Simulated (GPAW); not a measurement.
## How the plane-wave cutoff moves the magnetism of linear Eu chain, spacing 3.974 A

Wanted: the cheapest choice of the plane-wave cutoff that holds the magnetic results of linear Eu chain, spacing 3.974 A.

Program: GPAW 26.7.0. Level of theory: PBE with U = 7.5 eV on Eu f; plane waves with GPAW's PAW setups, scalar-relativistic. Results are calculated unless marked as measured.

## 1. Starting point

The cell holds 1 atom: 1 Eu. Cell: a = 12.000 Å, b = 12.000 Å, c = 3.974 Å, α = 90.0°, β = 90.0°, γ = 90.0°. model lattice. Vacuum lies along a and b. The structure's axis is c.

## 2. Rung 1 (250 eV), start ferro +

The ladder starts at a low cutoff and climbs, to see from where on the results stand still.

The input, order1.py:

```python
import json
import numpy as np
from ase import Atoms
from ase.parallel import paropen, parprint
from gpaw import GPAW

atoms = Atoms(['Eu'],
    cell=[[12.0, 0.0, 0.0],
         [0.0, 12.0, 0.0],
         [0.0, 0.0, 3.974]],
    scaled_positions=[[0.5, 0.5, 0.0]],
    pbc=True,
    magmoms=[7.0])
atoms.calc = GPAW(mode={'name': 'pw', 'ecut': 250},
    xc='PBE',
    kpts={'size': (1, 1, 8), 'gamma': True},
    occupations={'name': 'fermi-dirac', 'width': 0.3},
    convergence={'density': 1e-05, 'energy': 1e-05},
    maxiter=200,
    mixer={'name': 'pulay', 'beta': 0.05, 'nmaxold': 5, 'weight': 100},
    setups={'Eu': ':f,7.5'},
    symmetry={'tolerance': 1e-4},
    txt='order1.txt')
e = atoms.get_potential_energy(force_consistent=True)
res = {'free_energy': e, 'energy_sigma0': atoms.get_potential_energy(), 'fermi_energy': atoms.calc.get_fermi_level()}
res['moments'] = atoms.get_magnetic_moments().tolist()
res['total'] = atoms.get_magnetic_moment()
parprint('site moments (muB):', np.round(res['moments'], 3))
parprint(f"total moment: {res['total']:.3f} muB")
parprint(f'free energy: {e:.6f} eV')
atoms.calc.write('order1.gpw')
with paropen('results.json', 'w') as f:
    json.dump(res, f)
```

Launch:

```bash
$ OMP_NUM_THREADS=1 python3 order1.py > order1.log
```

Log:

```text
site moments (muB): [6.874]
total moment: 7.509 muB
free energy: -8.241931 eV

--- order1.txt ---
Input parameters:
  mode=PW(ecut=250),
  convergence={'density': 1e-05, 'energy': 1e-05},
  kpts=MonkhorstPack(size=(1, 1, 8), gamma=True),
  maxiter=200,
  mixer=Pulay(name='pulay', nmaxold=5, beta=0.05, weight=100, sigma=0.015, g_ss=None),
  occupations=Occupations(name='fermi-dirac', width=0.3),
  setups={'Eu': ':f,7.5'},
  symmetry=Symmetry(tolerance=0.0001),
  xc=XC(name='PBE')

Diagonalizing LCAO Hamiltonian
Converting LCAO to pw mode
        .----------------------------.
       /|                            |
      / |                            |
     /  |                            |
    /   |                            |
   /    .----------------------------.
  /    /                            /
 *    /                            /
 |   /                            /
 |  /              Eu            /
 | /                            /
 |/                            /
 *----------------------------*

Atoms  # Å, Bohr magnetons
|   | symbol |        x |        y |        z |    initial magnetic moments |
|---|--------|----------|----------|----------|-----------------------------|
| 0 |     Eu | 6.000000 | 6.000000 | 0.000000 | ( 0.0000,  0.0000,  7.0000) |

Unit cell  # Å
| periodic |         x |         y |        z |   lengths |    angles |
|----------|-----------|-----------|----------|-----------|-----------|
|      yes | 12.000000 |  0.000000 | 0.000000 | 12.000000 | 90.000000 |
|      yes |  0.000000 | 12.000000 | 0.000000 | 12.000000 | 90.000000 |
|      yes |  0.000000 |  0.000000 | 3.974000 |  3.974000 | 90.000000 |

Number of symmetries: 16

BZ-sampling:
  Number of BZ points: 8
  Number of IBZ points: 5

  Monkhorst-Pack size: [1, 1, 8]
  Monkhorst-Pack shift: [0.0, 0.0, 0.0625]

Plane wave coefficients: 5170
Cutoff: 250.0 eV

Spin-components: 2 (collinear spins)
Bands:           19
Projectors:      8
Spin-degeneracy: 1
Datatype:        complex128

Parallelization:
  kpt:    1
  domain: 1
  band:   1

Density:
  Valence electrons: 17.0
  Components: 2
  Grid points: [45 45 15]
  Charge: 0.0  # |e|

Potential:
  Grid points: [45 45 15]

[... setups left out ...]
Reference energy: -295080.811612  # eV

eigensolver:
  PPCG
  Converge bands: occupied
  niter=2

density mixing:
  Pulay-Mixer
  Linear mixing parameters: 0.05
  Old densities: 5
  Fourier metric: weight=100, sigma=0.015

occupation numbers:
  Fermi-Dirac:
    width: 0.3000  # eV

poisson solver:
  ecut: 2000.0  # eV

xc functional:
  name: PBE with 2 nearest neighbor stencil

convergence criteria:
- Maximum integral of absolute [dens]ity change: 1e-05 electrons / valence electron
- Maximum [total energy] change in last 3 cyles: 1e-05 eV / valence electron
- Maximum integral of absolute [eigenst]ate change: 4e-08 eV^2 / valence electron
maximum number of iterations: 200

SCF iterations
|iter     |      energy | eigst |  dens |  magmom |
|---------|-------------|-------|-------|---------|
|iter:   1|       0s |   -7.966124 | -0.20 |       |  +7.0164|
|iter:   2|       1s |   -7.971331 | -2.24 | -1.15 |  +7.0326|
|iter:   3|       2s |   -7.941728 | -1.73 | -1.16 |  +7.1210|
|iter:   4|       2s |   -7.929566 | -1.94 | -1.33 |  +7.2153|
|iter:   5|       3s |   -7.930046 | -2.00 | -1.54 |  +7.3497|
|iter:   6|       4s |   -7.930458 | -3.74 | -1.97 |  +7.3581|
|iter:   7|       4s |   -7.931871 | -3.89 | -2.00 |  +7.4205|
|iter:   8|       5s |   -7.931923 | -5.22 | -2.31 |  +7.4237|
|iter:   9|       6s |   -7.932796 | -4.94 | -2.34 |  +7.4599|
|iter:  10|       7s |   -7.933149 | -5.38 | -2.65 |  +7.4773|
|iter:  11|       7s |   -7.933206 | -5.90 | -2.83 |  +7.4817|
|iter:  12|       8s |   -7.933231c| -7.09 | -2.87 |  +7.4826|
|iter:  13|       9s |   -7.933631 | -5.04 | -2.88 |  +7.5021|
|iter:  14|       9s |   -7.933639 | -7.07 | -3.43 |  +7.5022|
|iter:  15|      10s |   -7.933678c| -6.76 | -3.46 |  +7.5031|
|iter:  16|      11s |   -7.933715c| -7.06 | -3.59 |  +7.5046|
|iter:  17|      12s |   -7.933751c| -7.25 | -3.70 |  +7.5064|
|iter:  18|      12s |   -7.933753c| -7.68c| -3.87 |  +7.5066|
|iter:  19|      13s |   -7.933784c| -6.80 | -3.90 |  +7.5084|
|iter:  20|      13s |   -7.933781c| -8.05c| -4.15 |  +7.5081|
|iter:  21|      14s |   -7.933797c| -7.52c| -4.11 |  +7.5089|
|iter:  22|      14s |   -7.933799c| -8.29c| -4.42 |  +7.5091|
|iter:  23|      15s |   -7.933800c| -8.17c| -4.51 |  +7.5091|
|iter:  24|      15s |   -7.933798c| -8.19c| -4.53 |  +7.5087|
|iter:  25|      15s |   -7.933800c| -8.17c| -4.66 |  +7.5089|
|iter:  26|      16s |   -7.933801c| -8.81c| -4.73 |  +7.5088|
|iter:  27|      16s |   -7.933800c| -8.62c| -4.79 |  +7.5088|
|iter:  28|      17s |   -7.933803c| -8.50c| -4.77 |  +7.5089|
|iter:  29|      17s |   -7.933805c| -8.34c| -4.97 |  +7.5090|
|iter:  30|      18s |   -7.933805c| -8.49c| -5.20c|  +7.5090|

Converged in 30 steps
Energy contributions relative to reference atoms: (reference = -295080.811612)

Energy contributions:
  Kinetic:          55.592595
  Coulomb:         -48.355414
  Zero:              0.144476
  External:          0.000000
  Xc:              -15.007337
  Entropy:          -0.616252
  Spinorbit:         0.000000
  ----------------------------
  Free energy:      -8.241931
  Extrapolated:     -7.933805

dipole moment: (-0.000000, -0.000000, -21.738290)  # |e|*Ang

Total magnetic moment: (0.000000, 0.000000, 7.509026)

Local magnetic moments
|        x |        y |        z |
|----------|----------|----------|
| 0.000000 | 0.000000 | 6.874121 |  # Eu   0

Fermi level: -1.866
Eigenvalues  # (at kpt = [0.000, 0.000, 0.000])
| band index |      eig [eV] | occ [0-1] |      eig [eV] | occ [0-1] |
|------------|---------------|-----------|---------------|-----------|
|          0 |       -43.856 |     1.000 |       -40.633 |     1.000 |
|          1 |       -22.877 |     1.000 |       -20.497 |     1.000 |
|          2 |       -22.877 |     1.000 |       -20.497 |     1.000 |
|          3 |       -22.616 |     1.000 |       -20.167 |     1.000 |
|          4 |        -5.584 |     1.000 |        -3.441 |     0.995 |
|          5 |        -5.584 |     1.000 |        -0.765 |     0.025 |
|          6 |        -5.544 |     1.000 |        -0.765 |     0.025 |
|          7 |        -5.544 |     1.000 |        -0.754 |     0.024 |
|          8 |        -5.538 |     1.000 |        -0.376 |     0.007 |
|          9 |        -5.537 |     1.000 |        -0.317 |     0.006 |
|         10 |        -5.474 |     1.000 |         0.548 |     0.000 |
|         11 |        -4.029 |     0.999 |         1.211 |     0.000 |
|         12 |        -1.409 |     0.179 |         1.568 |     0.000 |
|         13 |        -1.097 |     0.072 |         1.568 |     0.000 |
|         14 |        -1.097 |     0.072 |         1.966 |     0.000 |
|         15 |        -0.965 |     0.047 |         1.989 |     0.000 |
|        ... |               |           |               |           |
|         18 |         0.862 |     0.000 |         2.931 |     0.000 |

No gap
No difference between direct/indirect transitions
```

It took 20 s on 1 MPI rank of AMD EPYC 9R45, shared host; peak memory 0.22 GiB.

This step gave:

- magnetization: 7.509 μB
- final state: ferromagnetic
- largest moment: 6.874 μB

After 30 cycles the largest moment stands at 6.87 μB.

## 3. Rung 1 (250 eV), start antiferro q=(0,0,1/2) +-

The second start gives the energy difference between the two end states, the quantity that is followed up the ladder. Its q is in fractions of the reciprocal vectors of the first run's cell.

order2.py is the script of step 2 with these lines changed:

```diff
@@ -6,12 +6,13 @@
 
-atoms = Atoms(['Eu'],
+atoms = Atoms(['Eu', 'Eu'],
     cell=[[12.0, 0.0, 0.0],
          [0.0, 12.0, 0.0],
-         [0.0, 0.0, 3.974]],
-    scaled_positions=[[0.5, 0.5, 0.0]],
+         [0.0, 0.0, 7.948]],
+    scaled_positions=[[0.5, 0.5, 0.0],
+         [0.5, 0.5, 0.5]],
     pbc=True,
-    magmoms=[7.0])
+    magmoms=[7.0, -7.0])
 atoms.calc = GPAW(mode={'name': 'pw', 'ecut': 250},
     xc='PBE',
-    kpts={'size': (1, 1, 8), 'gamma': True},
+    kpts={'size': (1, 1, 4), 'gamma': True},
     occupations={'name': 'fermi-dirac', 'width': 0.3},
@@ -22,3 +23,3 @@
     symmetry={'tolerance': 1e-4},
-    txt='order1.txt')
+    txt='order2.txt')
 e = atoms.get_potential_energy(force_consistent=True)
@@ -30,3 +31,3 @@
 parprint(f'free energy: {e:.6f} eV')
-atoms.calc.write('order1.gpw')
+atoms.calc.write('order2.gpw')
 with paropen('results.json', 'w') as f:
```

Launch:

```bash
$ OMP_NUM_THREADS=1 python3 order2.py > order2.log
```

Log:

```text
site moments (muB): [ 6.844 -6.844]
total moment: -0.000 muB
free energy: -16.436729 eV

--- order2.txt ---
Input parameters:
  mode=PW(ecut=250),
  convergence={'density': 1e-05, 'energy': 1e-05},
  kpts=MonkhorstPack(size=(1, 1, 4), gamma=True),
  maxiter=200,
  mixer=Pulay(name='pulay', nmaxold=5, beta=0.05, weight=100, sigma=0.015, g_ss=None),
  occupations=Occupations(name='fermi-dirac', width=0.3),
  setups={'Eu': ':f,7.5'},
  symmetry=Symmetry(tolerance=0.0001),
  xc=XC(name='PBE')

Diagonalizing LCAO Hamiltonian
Converting LCAO to pw mode
        .----------------------------.
       /|                            |
      / |                            |
     /  |                            |
    /   |                            |
   /    |                            |
  /     |                            |
 *      |                            |
 |      |                            |
 |      |          Eu                |
 |      .----------------------------.
 |     /                            /
 |    /                            /
 |   /                            /
 |  /              Eu            /
 | /                            /
 |/                            /
 *----------------------------*

Atoms  # Å, Bohr magnetons
|   | symbol |        x |        y |        z |    initial magnetic moments |
|---|--------|----------|----------|----------|-----------------------------|
| 0 |     Eu | 6.000000 | 6.000000 | 0.000000 | ( 0.0000,  0.0000,  7.0000) |
| 1 |     Eu | 6.000000 | 6.000000 | 3.974000 | ( 0.0000,  0.0000, -7.0000) |

Number of symmetries: 16

BZ-sampling:
  Number of BZ points: 4
[...]
|iter:  30|      34s |  -15.796752c| -6.56 | -5.24c|  +0.0000|
|iter:  31|      35s |  -15.796752c| -6.64 | -5.26c|  +0.0000|
|iter:  32|      36s |  -15.796753c| -6.74 | -5.13c|  -0.0000|
|iter:  33|      37s |  -15.796753c| -7.72c| -5.20c|  -0.0000|

Converged in 33 steps
Energy contributions relative to reference atoms: (reference = -590161.623223)

Energy contributions:
  Kinetic:         112.327394
  Coulomb:         -97.859470
  Zero:              0.276289
  External:          0.000000
  Xc:              -29.900990
  Entropy:          -1.279952
  Spinorbit:         0.000000
  ----------------------------
  Free energy:     -16.436729
  Extrapolated:    -15.796753

dipole moment: (-0.000001, -0.000001, -43.474753)  # |e|*Ang

Total magnetic moment: (0.000000, 0.000000, -0.000000)

Local magnetic moments
|        x |        y |         z |
|----------|----------|-----------|
| 0.000000 | 0.000000 |  6.843986 |  # Eu   0
| 0.000000 | 0.000000 | -6.843986 |  # Eu   1

Fermi level: -1.840
Eigenvalues  # (at kpt = [0.000, 0.000, 0.000])
| band index |      eig [eV] | occ [0-1] |      eig [eV] | occ [0-1] |
|------------|---------------|-----------|---------------|-----------|
|          0 |       -43.874 |     1.000 |       -43.874 |     1.000 |
|        ... |               |           |               |           |
|          8 |        -5.606 |     1.000 |        -5.606 |     1.000 |
|          9 |        -5.606 |     1.000 |        -5.606 |     1.000 |
|         10 |        -5.568 |     1.000 |        -5.568 |     1.000 |
|         11 |        -5.567 |     1.000 |        -5.567 |     1.000 |
[...]
|         21 |        -0.943 |     0.048 |        -0.943 |     0.048 |
|         22 |        -0.794 |     0.030 |        -0.794 |     0.030 |
|         23 |        -0.767 |     0.027 |        -0.767 |     0.027 |
|         24 |        -0.685 |     0.021 |        -0.685 |     0.021 |

No gap
No difference between direct/indirect transitions
```

It took 41 s on 1 MPI rank; peak memory 0.31 GiB.

Read from the output:

- magnetization: 0 μB
- final state: antiferromagnetic
- largest moment: 6.844 μB

This start lies +23.6 meV a seeded atom from the first; its largest moment is 6.84 μB.

## 4. Rung 2 (325 eV), start ferro +

order1.py is the script of step 2 with these lines changed:

```diff
@@ -13,3 +13,3 @@
     magmoms=[7.0])
-atoms.calc = GPAW(mode={'name': 'pw', 'ecut': 250},
+atoms.calc = GPAW(mode={'name': 'pw', 'ecut': 325},
     xc='PBE',
```

Launch:

```bash
$ OMP_NUM_THREADS=1 python3 order1.py > order1.log
```

Log:

```text
site moments (muB): [6.876]
total moment: 7.506 muB
free energy: -8.411935 eV

--- order1.txt ---
Input parameters:
  mode=PW(ecut=325),
  convergence={'density': 1e-05, 'energy': 1e-05},
  kpts=MonkhorstPack(size=(1, 1, 8), gamma=True),
  maxiter=200,
  mixer=Pulay(name='pulay', nmaxold=5, beta=0.05, weight=100, sigma=0.015, g_ss=None),
  occupations=Occupations(name='fermi-dirac', width=0.3),
[...]
|          4 |        -5.615 |     1.000 |        -3.441 |     0.995 |
[...]
|         13 |        -1.099 |     0.072 |         1.568 |     0.000 |
|         14 |        -1.099 |     0.072 |         1.952 |     0.000 |
|         15 |        -0.961 |     0.047 |         1.990 |     0.000 |
|        ... |               |           |               |           |
|         18 |         0.867 |     0.000 |         2.925 |     0.000 |

No gap
No difference between direct/indirect transitions


[key lines of the parts left out:]
Free energy:      -8.411935
Converged in 33 steps
dipole moment: (-0.000000, -0.000000, -21.738647)  # |e|*Ang
Fermi level: -1.864
```

Run time: 30 s. Hardware: 1 MPI rank; peak memory 0.27 GiB.

Numbers from this step:

```yaml
magnetization: 7.506 μB
final_state: ferromagnetic
largest_moment: 6.876 μB
```

The largest moment is that of rung 1, at 1.5 times its CPU time.

## 5. Rung 2 (325 eV), start antiferro q=(0,0,1/2) +-

order2.py is the script of step 3 with these lines changed:

```diff
@@ -14,3 +14,3 @@
     magmoms=[7.0, -7.0])
-atoms.calc = GPAW(mode={'name': 'pw', 'ecut': 250},
+atoms.calc = GPAW(mode={'name': 'pw', 'ecut': 325},
     xc='PBE',
```

Launch:

```bash
$ OMP_NUM_THREADS=1 python3 order2.py > order2.log
```

Log:

```text
site moments (muB): [ 6.846 -6.846]
total moment: -0.000 muB
free energy: -16.777425 eV

--- order2.txt ---
Input parameters:
  mode=PW(ecut=325),
  convergence={'density': 1e-05, 'energy': 1e-05},
  kpts=MonkhorstPack(size=(1, 1, 4), gamma=True),
  maxiter=200,
  mixer=Pulay(name='pulay', nmaxold=5, beta=0.05, weight=100, sigma=0.015, g_ss=None),
  occupations=Occupations(name='fermi-dirac', width=0.3),
[...]
|         10 |        -5.598 |     1.000 |        -5.598 |     1.000 |
|         11 |        -5.598 |     1.000 |        -5.598 |     1.000 |
[...]
|         21 |        -0.943 |     0.048 |        -0.943 |     0.048 |
|         22 |        -0.790 |     0.029 |        -0.790 |     0.029 |
|         23 |        -0.763 |     0.027 |        -0.763 |     0.027 |
|         24 |        -0.689 |     0.021 |        -0.689 |     0.021 |

No gap
No difference between direct/indirect transitions


[key lines of the parts left out:]
Free energy:     -16.777425
Converged in 45 steps
dipole moment: (-0.000001, -0.000001, -43.475451)  # |e|*Ang
Fermi level: -1.839
```

The job ended after 71 s (1 MPI rank; peak memory 0.39 GiB).

Read from the output:

* magnetization: 0 μB
* final state: antiferromagnetic
* largest moment: 6.846 μB

This start lies +23.2 meV a seeded atom from the first, a change of -0.3 meV since rung 1; its largest moment is 6.85 μB.

## 6. Rung 3 (400 eV), start ferro +

order1.py is the script of step 4 with these lines changed:

```diff
@@ -13,3 +13,3 @@
     magmoms=[7.0])
-atoms.calc = GPAW(mode={'name': 'pw', 'ecut': 325},
+atoms.calc = GPAW(mode={'name': 'pw', 'ecut': 400},
     xc='PBE',
```

Launch:

```bash
$ OMP_NUM_THREADS=1 python3 order1.py > order1.log
```

Log:

```text
site moments (muB): [6.895]
total moment: 7.500 muB
free energy: -8.629996 eV

--- order1.txt ---
Input parameters:
  mode=PW(ecut=400),
  convergence={'density': 1e-05, 'energy': 1e-05},
  kpts=MonkhorstPack(size=(1, 1, 8), gamma=True),
  maxiter=200,
  mixer=Pulay(name='pulay', nmaxold=5, beta=0.05, weight=100, sigma=0.015, g_ss=None),
  occupations=Occupations(name='fermi-dirac', width=0.3),
[...]
|          4 |        -5.741 |     1.000 |        -3.446 |     0.995 |
[...]
|         13 |        -1.100 |     0.073 |         1.562 |     0.000 |
|         14 |        -1.100 |     0.073 |         1.952 |     0.000 |
|         15 |        -0.953 |     0.046 |         1.996 |     0.000 |
|        ... |               |           |               |           |
|         18 |         0.877 |     0.000 |         2.922 |     0.000 |

No gap
No difference between direct/indirect transitions


[key lines of the parts left out:]
Free energy:      -8.629996
Converged in 28 steps
dipole moment: (-0.000000, -0.000000, -21.741988)  # |e|*Ang
Fermi level: -1.862
```

Elapsed: 31 s, on 1 MPI rank; peak memory 0.32 GiB.

Numbers from this step:

```
magnetization  : 7.500 μB
final state    : ferromagnetic
largest moment : 6.895 μB
```

The largest moment moves by +0.02 μB from rung 2, at 1.0 times its CPU time.

## 7. Rung 3 (400 eV), start antiferro q=(0,0,1/2) +-

order2.py is the script of step 5 with these lines changed:

```diff
@@ -14,3 +14,3 @@
     magmoms=[7.0, -7.0])
-atoms.calc = GPAW(mode={'name': 'pw', 'ecut': 325},
+atoms.calc = GPAW(mode={'name': 'pw', 'ecut': 400},
     xc='PBE',
```

Launch:

```bash
$ OMP_NUM_THREADS=1 python3 order2.py > order2.log
```

Log:

```text
site moments (muB): [ 6.865 -6.865]
total moment: 0.000 muB
free energy: -17.214220 eV

--- order2.txt ---
Input parameters:
  mode=PW(ecut=400),
  convergence={'density': 1e-05, 'energy': 1e-05},
  kpts=MonkhorstPack(size=(1, 1, 4), gamma=True),
  maxiter=200,
  mixer=Pulay(name='pulay', nmaxold=5, beta=0.05, weight=100, sigma=0.015, g_ss=None),
  occupations=Occupations(name='fermi-dirac', width=0.3),
[...]
|         10 |        -5.725 |     1.000 |        -5.724 |     1.000 |
|         11 |        -5.724 |     1.000 |        -5.724 |     1.000 |
[...]
|         21 |        -0.943 |     0.048 |        -0.943 |     0.048 |
|         22 |        -0.783 |     0.029 |        -0.783 |     0.029 |
|         23 |        -0.757 |     0.027 |        -0.757 |     0.027 |
|         24 |        -0.692 |     0.022 |        -0.692 |     0.022 |

No gap
No difference between direct/indirect transitions


[key lines of the parts left out:]
Free energy:     -17.214220
Converged in 51 steps
dipole moment: (-0.000001, -0.000001, -43.482314)  # |e|*Ang
Fermi level: -1.837
```

Elapsed: 97 s, on 1 MPI rank; peak memory 0.5 GiB.

This step gave:

- magnetization: 0 μB
- final state: antiferromagnetic
- largest moment: 6.865 μB

This start lies +22.9 meV a seeded atom from the first, a change of -0.3 meV since rung 2; its largest moment is 6.86 μB.

(Continued in part 2 of 2.)

[Logs and program files are shortened in this print: banners, set-up blocks, solver, clock and traceback lines can be left out without a mark of their own.]

[Logs are printed without paths, hosts, clocks, repeated set-up lines and the standing remarks that a program may print on its own settings, such as how far it seeks lower states.]

[Hosts, paths, dates, database ids (printed as entryN), source tags and the programs' standing remarks are cut or masked in the printed files.]

[Where a cell is said to come from a database of computed structures, the database is the Materials Project.]
